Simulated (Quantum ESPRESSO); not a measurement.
# 1T-CdI2, 1 layer: a series in biaxial strain, part 6 of 7

What law, if any, do the results for 1T-CdI2, 1 layer follow against biaxial strain?

Quantum ESPRESSO 7.5; plane-wave DFT, PBE, GBRV ultrasoft pseudopotentials.

So far. Step 6 (Band structure, -4 %): Along this path the valence top lies at Γ and the conduction bottom at M. Step 7 (Relaxation with pw.x, -3 %): The relaxation lowers the energy by 5 meV an atom.

## 9. Relaxation with pw.x, 3 %

m7.relax.in reads:

```
&control
  prefix = 'm7.relax'
  outdir = './out'
  pseudo_dir = './pseudo'
  nstep = 40
  forc_conv_thr = 0.0003
  calculation = 'relax'
  tstress = .true.
/
&system
  ibrav = 0
  nat = 3
  ntyp = 2
  ecutwfc = 50
  ecutrho = 250
  occupations = 'smearing'
  smearing = 'fd'
  degauss = 0.002
/
&electrons
  conv_thr = 1e-09
  mixing_beta = 0.4
  electron_maxstep = 120
  mixing_mode = 'plain'
/
&ions
/
ATOMIC_SPECIES
  I   126.9045  i_pbe_v1.uspp.F.UPF
  Cd  112.4140  cd_pbe_v1.uspp.F.UPF
CELL_PARAMETERS angstrom
  4.44497897401000 0.00000000000000 0.00000000000000
  -2.22248948752000 3.84946471140000 0.00000000000000
  0.00000000000000 0.00000000000000 17.42293265800000
ATOMIC_POSITIONS crystal
  I   0.666666666700 0.333333333300 0.400783092900
  Cd  0.000000000000 0.000000000000 0.500000000000
  I   0.333333333300 0.666666666700 0.599216907100
K_POINTS automatic
  12 12 1 0 0 0
```

The run is started by

```console
> OMP_NUM_THREADS=1 mpirun -n 4 pw.x -nk 4 -in m7.relax.in > m7.relax.out
```

What it wrote:

```text
[banner, memory and clock lines left out]
Program PWSCF v.7.5 starts
[...]
Message from routine setup:
[...]
number of electrons       =        26.00
     number of Kohn-Sham states=           17
     kinetic-energy cutoff     =      50.0000  Ry
     charge density cutoff     =     250.0000  Ry
[...]
number of k points=    19  Fermi-Dirac smearing, width (Ry)=  0.0020
[...]
Dense  grid:   134157 G-vectors     FFT dimensions: (  45,  45, 180)
[...]
negative rho (up, down):  2.341E-02 0.000E+00
     Starting wfcs are   17 randomized atomic wfcs
[...]
negative rho (up, down):  2.310E-02 0.000E+00
[...]
estimated scf accuracy    <       0.02962118 Ry
[...]
negative rho (up, down):  2.315E-02 0.000E+00
[...]
estimated scf accuracy    <       0.00452276 Ry
[...]
negative rho (up, down):  2.323E-02 0.000E+00
[...]
estimated scf accuracy    <       0.00106996 Ry
[...]
negative rho (up, down):  2.327E-02 0.000E+00
[...]
estimated scf accuracy    <       0.00014638 Ry
[...]
negative rho (up, down):  2.327E-02 0.000E+00
[...]
estimated scf accuracy    <       0.00000793 Ry
[...]
negative rho (up, down):  2.328E-02 0.000E+00
[...]
estimated scf accuracy    <       0.00000208 Ry
[...]
negative rho (up, down):  2.329E-02 0.000E+00
[...]
estimated scf accuracy    <       0.00000034 Ry
[...]
negative rho (up, down):  2.329E-02 0.000E+00
[...]
estimated scf accuracy    <       0.00000005 Ry
[...]
negative rho (up, down):  2.329E-02 0.000E+00
[...]
estimated scf accuracy    <       0.00000004 Ry
[...]
negative rho (up, down):  2.329E-02 0.000E+00
[...]
the Fermi energy is    -1.2063 ev
!    total energy              =    -246.15348882 Ry
     estimated scf accuracy    <          6.4E-10 Ry
     smearing contrib. (-TS)   =      -0.00000000 Ry
     internal energy E=F+TS    =    -246.15348882 Ry
[...]
one-electron contribution =    -438.88806348 Ry
     hartree contribution      =     229.69841785 Ry
     xc contribution           =    -136.11074737 Ry
     ewald contribution        =      99.14690418 Ry
     convergence has been achieved in  10 iterations
     negative rho (up, down):  2.329E-02 0.000E+00
[...]
Total force =     0.012255     Total SCF correction =     0.000061
[...]
negative rho (up, down):  2.329E-02 0.000E+00
[...]
negative rho (up, down):  2.329E-02 0.000E+00
[...]
negative rho (up, down):  2.329E-02 0.000E+00
[...]
estimated scf accuracy    <       0.00000095 Ry
[...]
negative rho (up, down):  2.329E-02 0.000E+00
[...]
estimated scf accuracy    <       0.00000019 Ry
[...]
negative rho (up, down):  2.329E-02 0.000E+00
[...]
estimated scf accuracy    <       0.00000005 Ry
[...]
negative rho (up, down):  2.329E-02 0.000E+00
[...]
estimated scf accuracy    <          2.2E-09 Ry
[...]
negative rho (up, down):  2.329E-02 0.000E+00
[...]
the Fermi energy is    -1.2032 ev
!    total energy              =    -246.15363298 Ry
     estimated scf accuracy    <          2.3E-10 Ry
     smearing contrib. (-TS)   =      -0.00000000 Ry
     internal energy E=F+TS    =    -246.15363298 Ry
[...]
one-electron contribution =    -439.48253166 Ry
     hartree contribution      =     229.99522575 Ry
     xc contribution           =    -136.11305369 Ry
     ewald contribution        =      99.44672662 Ry
     convergence has been achieved in   5 iterations
     negative rho (up, down):  2.329E-02 0.000E+00
[...]
Total force =     0.011276     Total SCF correction =     0.000024
[...]
negative rho (up, down):  2.329E-02 0.000E+00
[...]
WARNING: bfgs curvature condition failed, Theta= 0.869
[...]
negative rho (up, down):  2.329E-02 0.000E+00
[...]
negative rho (up, down):  2.329E-02 0.000E+00
[...]
estimated scf accuracy    <       0.00000124 Ry
[...]
negative rho (up, down):  2.329E-02 0.000E+00
[...]
estimated scf accuracy    <       0.00000023 Ry
[...]
negative rho (up, down):  2.329E-02 0.000E+00
[...]
estimated scf accuracy    <       0.00000006 Ry
[...]
negative rho (up, down):  2.329E-02 0.000E+00
[...]
estimated scf accuracy    <          2.7E-09 Ry
[...]
negative rho (up, down):  2.329E-02 0.000E+00
[...]
estimated scf accuracy    <          2.8E-10 Ry
[...]
negative rho (up, down):  2.329E-02 0.000E+00
[...]
estimated scf accuracy    <          2.3E-11 Ry
[...]
negative rho (up, down):  2.329E-02 0.000E+00
[...]
the Fermi energy is    -1.2000 ev
!    total energy              =    -246.15377784 Ry
     estimated scf accuracy    <          1.6E-12 Ry
     smearing contrib. (-TS)   =      -0.00000000 Ry
     internal energy E=F+TS    =    -246.15377784 Ry
[...]
one-electron contribution =    -440.13707741 Ry
     hartree contribution      =     230.32237904 Ry
     xc contribution           =    -136.11564483 Ry
     ewald contribution        =      99.77656536 Ry
     convergence has been achieved in   7 iterations
     negative rho (up, down):  2.329E-02 0.000E+00
[...]
Total force =     0.010212     Total SCF correction =     0.000001
[...]
negative rho (up, down):  2.329E-02 0.000E+00
[...]
negative rho (up, down):  2.329E-02 0.000E+00
[...]
negative rho (up, down):  2.329E-02 0.000E+00
[...]
estimated scf accuracy    <       0.00000265 Ry
[...]
negative rho (up, down):  2.330E-02 0.000E+00
[...]
estimated scf accuracy    <       0.00000051 Ry
[...]
negative rho (up, down):  2.330E-02 0.000E+00
[...]
estimated scf accuracy    <       0.00000014 Ry
[...]
negative rho (up, down):  2.330E-02 0.000E+00
[...]
estimated scf accuracy    <          5.9E-09 Ry
[...]
negative rho (up, down):  2.330E-02 0.000E+00
[...]
estimated scf accuracy    <          6.3E-10 Ry
[...]
negative rho (up, down):  2.330E-02 0.000E+00
[...]
estimated scf accuracy    <          4.5E-11 Ry
[...]
negative rho (up, down):  2.330E-02 0.000E+00
[...]
the Fermi energy is    -1.1954 ev
!    total energy              =    -246.15396798 Ry
     estimated scf accuracy    <          3.6E-12 Ry
     smearing contrib. (-TS)   =      -0.00000000 Ry
     internal energy E=F+TS    =    -246.15396798 Ry
[...]
one-electron contribution =    -441.11860744 Ry
     hartree contribution      =     230.81279434 Ry
     xc contribution           =    -136.11953947 Ry
     ewald contribution        =     100.27138459 Ry
     convergence has been achieved in   7 iterations
     negative rho (up, down):  2.330E-02 0.000E+00
[...]
Total force =     0.008593     Total SCF correction =     0.000002
[...]
negative rho (up, down):  2.330E-02 0.000E+00
[...]
negative rho (up, down):  2.330E-02 0.000E+00
[...]
negative rho (up, down):  2.330E-02 0.000E+00
[...]
estimated scf accuracy    <       0.00000581 Ry
[...]
negative rho (up, down):  2.330E-02 0.000E+00
[...]
estimated scf accuracy    <       0.00000114 Ry
[...]
negative rho (up, down):  2.330E-02 0.000E+00
[...]
estimated scf accuracy    <       0.00000031 Ry
[...]
negative rho (up, down):  2.330E-02 0.000E+00
[...]
estimated scf accuracy    <       0.00000001 Ry
[...]
negative rho (up, down):  2.330E-02 0.000E+00
[...]
estimated scf accuracy    <          1.5E-09 Ry
[...]
negative rho (up, down):  2.330E-02 0.000E+00
[...]
estimated scf accuracy    <          9.4E-11 Ry
[...]
negative rho (up, down):  2.330E-02 0.000E+00
[...]
the Fermi energy is    -1.1889 ev
!    total energy              =    -246.15419121 Ry
     estimated scf accuracy    <          7.9E-12 Ry
     smearing contrib. (-TS)   =      -0.00000000 Ry
     internal energy E=F+TS    =    -246.15419121 Ry
[...]
one-electron contribution =    -442.59076244 Ry
     hartree contribution      =     231.54827103 Ry
     xc contribution           =    -136.12543247 Ry
     ewald contribution        =     101.01373267 Ry
     convergence has been achieved in   7 iterations
     negative rho (up, down):  2.330E-02 0.000E+00
[...]
Total force =     0.006123     Total SCF correction =     0.000002
[...]
negative rho (up, down):  2.330E-02 0.000E+00
[...]
negative rho (up, down):  2.331E-02 0.000E+00
[...]
negative rho (up, down):  2.331E-02 0.000E+00
[...]
estimated scf accuracy    <       0.00001245 Ry
[...]
negative rho (up, down):  2.331E-02 0.000E+00
[...]
estimated scf accuracy    <       0.00000246 Ry
[...]
negative rho (up, down):  2.331E-02 0.000E+00
[...]
estimated scf accuracy    <       0.00000063 Ry
[...]
negative rho (up, down):  2.331E-02 0.000E+00
[...]
estimated scf accuracy    <       0.00000003 Ry
[...]
negative rho (up, down):  2.331E-02 0.000E+00
[...]
estimated scf accuracy    <          2.6E-09 Ry
[...]
negative rho (up, down):  2.331E-02 0.000E+00
[...]
estimated scf accuracy    <          3.8E-10 Ry
[...]
negative rho (up, down):  2.331E-02 0.000E+00
[...]
the Fermi energy is    -1.1805 ev
!    total energy              =    -246.15438389 Ry
     estimated scf accuracy    <          2.2E-11 Ry
     smearing contrib. (-TS)   =      -0.00000000 Ry
     internal energy E=F+TS    =    -246.15438389 Ry
[...]
one-electron contribution =    -444.79856195 Ry
     hartree contribution      =     232.65110821 Ry
     xc contribution           =    -136.13439063 Ry
     ewald contribution        =     102.12746048 Ry
     convergence has been achieved in   7 iterations
     negative rho (up, down):  2.331E-02 0.000E+00
[...]
Total force =     0.002322     Total SCF correction =     0.000003
[...]
negative rho (up, down):  2.331E-02 0.000E+00
[...]
negative rho (up, down):  2.331E-02 0.000E+00
[...]
negative rho (up, down):  2.331E-02 0.000E+00
[...]
estimated scf accuracy    <       0.00000452 Ry
[...]
negative rho (up, down):  2.331E-02 0.000E+00
[...]
estimated scf accuracy    <       0.00000091 Ry
[...]
negative rho (up, down):  2.332E-02 0.000E+00
[...]
estimated scf accuracy    <       0.00000023 Ry
[...]
negative rho (up, down):  2.332E-02 0.000E+00
[...]
estimated scf accuracy    <       0.00000001 Ry
[...]
negative rho (up, down):  2.332E-02 0.000E+00
[...]
estimated scf accuracy    <          1.1E-09 Ry
[...]
negative rho (up, down):  2.332E-02 0.000E+00
[...]
estimated scf accuracy    <          1.1E-10 Ry
[...]
negative rho (up, down):  2.332E-02 0.000E+00
[...]
the Fermi energy is    -1.1760 ev
!    total energy              =    -246.15441535 Ry
     estimated scf accuracy    <          8.3E-12 Ry
     smearing contrib. (-TS)   =      -0.00000000 Ry
     internal energy E=F+TS    =    -246.15441535 Ry
[...]
one-electron contribution =    -446.14710196 Ry
     hartree contribution      =     233.32462248 Ry
     xc contribution           =    -136.13993284 Ry
     ewald contribution        =     102.80799697 Ry
     convergence has been achieved in   7 iterations
     negative rho (up, down):  2.332E-02 0.000E+00
[...]
Total force =     0.000066     Total SCF correction =     0.000003
[...]
negative rho (up, down):  2.332E-02 0.000E+00
[...]
```

Elapsed: 2.7 min, on 4 MPI ranks of Arm Neoverse V1, shared host; peak memory 0.88 GiB; 11 min of CPU time.

The steps of the relaxation:

| step | energy less that of the first step (eV) | largest force (eV/Å) |
| --- | --- | --- |
| 1 | 0.0000 | 0.2228 |
| 2 | -0.0020 | 0.2050 |
| 3 | -0.0039 | 0.1857 |
| 4 | -0.0065 | 0.1562 |
| 5 | -0.0096 | 0.1113 |
| 6 | -0.0122 | 0.0422 |
| 7 | -0.0126 | 0.0012 |

The atoms that moved most (Å):

| atom | dx | dy | dz | length |
| --- | --- | --- | --- | --- |
| I1 | 0.000 | 0.000 | 0.056 | 0.056 |
| I3 | 0.000 | 0.000 | -0.056 | 0.056 |

Final coordinates:

```xyz
3
Lattice="4.4450 0.0000 0.0000 -2.2225 3.8495 0.0000 0.0000 0.0000 17.4229" Properties=species:S:1:pos:R:3
I     2.2225    1.2832    7.0388
Cd    0.0000    0.0000    8.7115
I     0.0000    2.5663   10.3841
```

The relaxation lowers the energy by 4 meV an atom.

Read from the output:

```
free energy  : -3349.1014 eV
Fermi energy : -1.176 eV
```

## 10. Self-consistent run, 3 %

m7.scf.in reads:

```
&control
  prefix = 'm7.scf'
  outdir = './out'
  pseudo_dir = './pseudo'
  calculation = 'scf'
  tprnfor = .true.
/
&system
  ibrav = 0
  nat = 3
  ntyp = 2
  ecutwfc = 40
  ecutrho = 200
  occupations = 'smearing'
  smearing = 'fd'
  degauss = 0.002
  nbnd = 17
/
&electrons
  conv_thr = 1e-09
  mixing_beta = 0.4
  electron_maxstep = 120
  mixing_mode = 'plain'
/
ATOMIC_SPECIES
  I   126.9045  i_pbe_v1.uspp.F.UPF
  Cd  112.4140  cd_pbe_v1.uspp.F.UPF
CELL_PARAMETERS angstrom
  4.44497897401000 0.00000000000000 0.00000000000000
  -2.22248948752000 3.84946471140000 0.00000000000000
  0.00000000000000 0.00000000000000 17.42293265800000
ATOMIC_POSITIONS crystal
  I   0.666666666700 0.333333333300 0.403995574100
  Cd  0.000000000000 0.000000000000 0.500000000000
  I   0.333333333300 0.666666666700 0.596004425900
K_POINTS automatic
  12 12 1 0 0 0
```

The run is started by

```console
> OMP_NUM_THREADS=1 mpirun -n 4 pw.x -nk 4 -in m7.scf.in > m7.scf.out
```

What it wrote:

```text
[banner, memory and clock lines left out]
Program PWSCF v.7.5 starts
[...]
Message from routine setup:
[...]
number of electrons       =        26.00
     number of Kohn-Sham states=           17
     kinetic-energy cutoff     =      40.0000  Ry
     charge density cutoff     =     200.0000  Ry
[...]
number of k points=    19  Fermi-Dirac smearing, width (Ry)=  0.0020
[...]
Dense  grid:    95963 G-vectors     FFT dimensions: (  40,  40, 150)
[...]
negative rho (up, down):  2.244E-02 0.000E+00
     Starting wfcs are   17 randomized atomic wfcs
[...]
negative rho (up, down):  2.211E-02 0.000E+00
[...]
estimated scf accuracy    <       0.02920343 Ry
[...]
negative rho (up, down):  2.211E-02 0.000E+00
[...]
estimated scf accuracy    <       0.00433617 Ry
[...]
negative rho (up, down):  2.215E-02 0.000E+00
[...]
estimated scf accuracy    <       0.00104710 Ry
[...]
negative rho (up, down):  2.216E-02 0.000E+00
[...]
estimated scf accuracy    <       0.00013365 Ry
[...]
negative rho (up, down):  2.217E-02 0.000E+00
[...]
estimated scf accuracy    <       0.00000698 Ry
[...]
negative rho (up, down):  2.218E-02 0.000E+00
[...]
estimated scf accuracy    <       0.00000171 Ry
[...]
negative rho (up, down):  2.218E-02 0.000E+00
[...]
estimated scf accuracy    <       0.00000034 Ry
[...]
negative rho (up, down):  2.218E-02 0.000E+00
[...]
estimated scf accuracy    <       0.00000004 Ry
[...]
negative rho (up, down):  2.218E-02 0.000E+00
[...]
estimated scf accuracy    <       0.00000003 Ry
[...]
negative rho (up, down):  2.218E-02 0.000E+00
[...]
the Fermi energy is    -1.1763 ev
!    total energy              =    -246.15353847 Ry
     estimated scf accuracy    <          4.4E-10 Ry
     smearing contrib. (-TS)   =      -0.00000000 Ry
     internal energy E=F+TS    =    -246.15353847 Ry
[...]
one-electron contribution =    -446.14573003 Ry
     hartree contribution      =     233.32397271 Ry
     xc contribution           =    -136.13977816 Ry
     ewald contribution        =     102.80799701 Ry
     convergence has been achieved in  10 iterations
     negative rho (up, down):  2.218E-02 0.000E+00
[...]
Total force =     0.000128     Total SCF correction =     0.000048
[...]
```

It took 23 s on 4 MPI ranks; peak memory 0.67 GiB.

This step gave:

| Quantity | Value |
| --- | --- |
| free energy | -3349.0895 eV |
| valence top, on the run's zero | -2.828 eV |
| conduction bottom, on the run's zero | -0.2887 eV |
| gap by band count | 2.539 eV |

[end of part 6 of 7]

[Logs are printed without paths, hosts, clocks, repeated set-up lines and the standing remarks that a program may print on its own settings, such as how far it seeks lower states.]

[Hosts, paths, dates, database ids (printed as entryN), source tags and the programs' standing remarks are cut or masked in the printed files.]

[Maps of the electrostatic potential energy from the unnamed code leave out the sawtooth potential of an applied field or a dipole correction, so their vacuum need not be flat; planar profiles and work functions include it.]
